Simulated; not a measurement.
## InS monolayer: optical mode 4 E' against strain, fitted and tested on a withheld row

System: InS monolayer, 2 In and 2 S in the cell. From the study “InS monolayer: modes against biaxial strain in the plane of the sheet”.

Method: DFT PBEsol, scalar-relativistic, plane waves, PAW; PAW set soft_1. Settings shared by all rows: cutoff 420 eV, 9×9×1 k-mesh. These are harmonic frequencies at zero temperature: anharmonic shifts, linewidths and thermal expansion are left out. The starting cell was built on a prototype and not taken from a measurement. The PAW files were made for PBE; the program adapts parts of them to the functional of the run, but their partial waves stay those of PBE, an approximation that was not tested in this session. Only the zone centre was solved, so an instability at another wavevector cannot show here. In a sheet the LO-TO splitting vanishes at the zone centre, so no such term is missing here.

Optical modes are counted from below at rest and tracked from member to member by their patterns, and modes that stay within 0.3 cm⁻¹ of each other stand once; labels, where given, are those at rest; the cell is clamped and the atoms are relaxed.

Computed values, one withheld:

| strain (%) | optical mode 4 E' (cm⁻¹) |
| --- | --- |
| -3 | ? |
| -2 | 257.96 |
| -1 | 255.16 |
| 0 | 252.10 |
| 1 | 248.80 |
| 2 | 245.25 |
| 3 | 241.48 |
| 4 | 237.50 |
| 5 | 233.33 |

Fit the rows given and predict the optical mode 4 E' at strain = -3 %.

**Law.** A mode that keeps its pattern shifts smoothly with strain, linearly at first; a cubic holds the slope and its change. In symbols, ω = c0 + c1 x + c2 x² + c3 x³, x in %, with optical mode 4 E' in cm⁻¹.

**Fit.** Least squares on 8 rows gives c0 = 252.103, c1 = -3.1862, c2 = -0.12488 and c3 = 0.0022222.

| strain (%) | computed | fit | computed − fit |
| --- | --- | --- | --- |
| -2 | 257.96 | 257.958 | 0.002 |
| -1 | 255.16 | 255.162 | -0.002 |
| 0 | 252.10 | 252.103 | -0.003 |
| 1 | 248.80 | 248.794 | 0.006 |
| 2 | 245.25 | 245.249 | 0.001 |
| 3 | 241.48 | 241.480 | 0.000 |
| 4 | 237.50 | 237.502 | -0.002 |
| 5 | 233.33 | 233.328 | 0.002 |

At zero strain the mode shifts by -3.19 cm⁻¹, or -1.26 %, for each percent of strain.

**Prediction.** At strain = -3 % the law predicts 260.478 cm⁻¹. The computed value is 260.48 cm⁻¹, within one unit of its last digit of the prediction. The row lies beyond the fitted rows, so this is an extrapolation. The miss is of the size of the rounding of the printed values.

Wall times in the study that this comes from, which may hold more runs than are used here (PBEsol, InS, 4 atoms, k-mesh 9×9×1, cutoff 420 eV), all on 4 threads of Arm Neoverse V1, shared host:

| run | runs | wall time |
| --- | --- | --- |
| cell relaxation | 2 | 13 to 23 s each |
| DFPT phonons | 9 | 66 to 89 s each |
| relaxation of atoms | 8 | 15 to 23 s each |

[Hosts, paths, dates, database ids (printed as entryN), source tags and the programs' standing remarks are cut or masked in the printed files.]
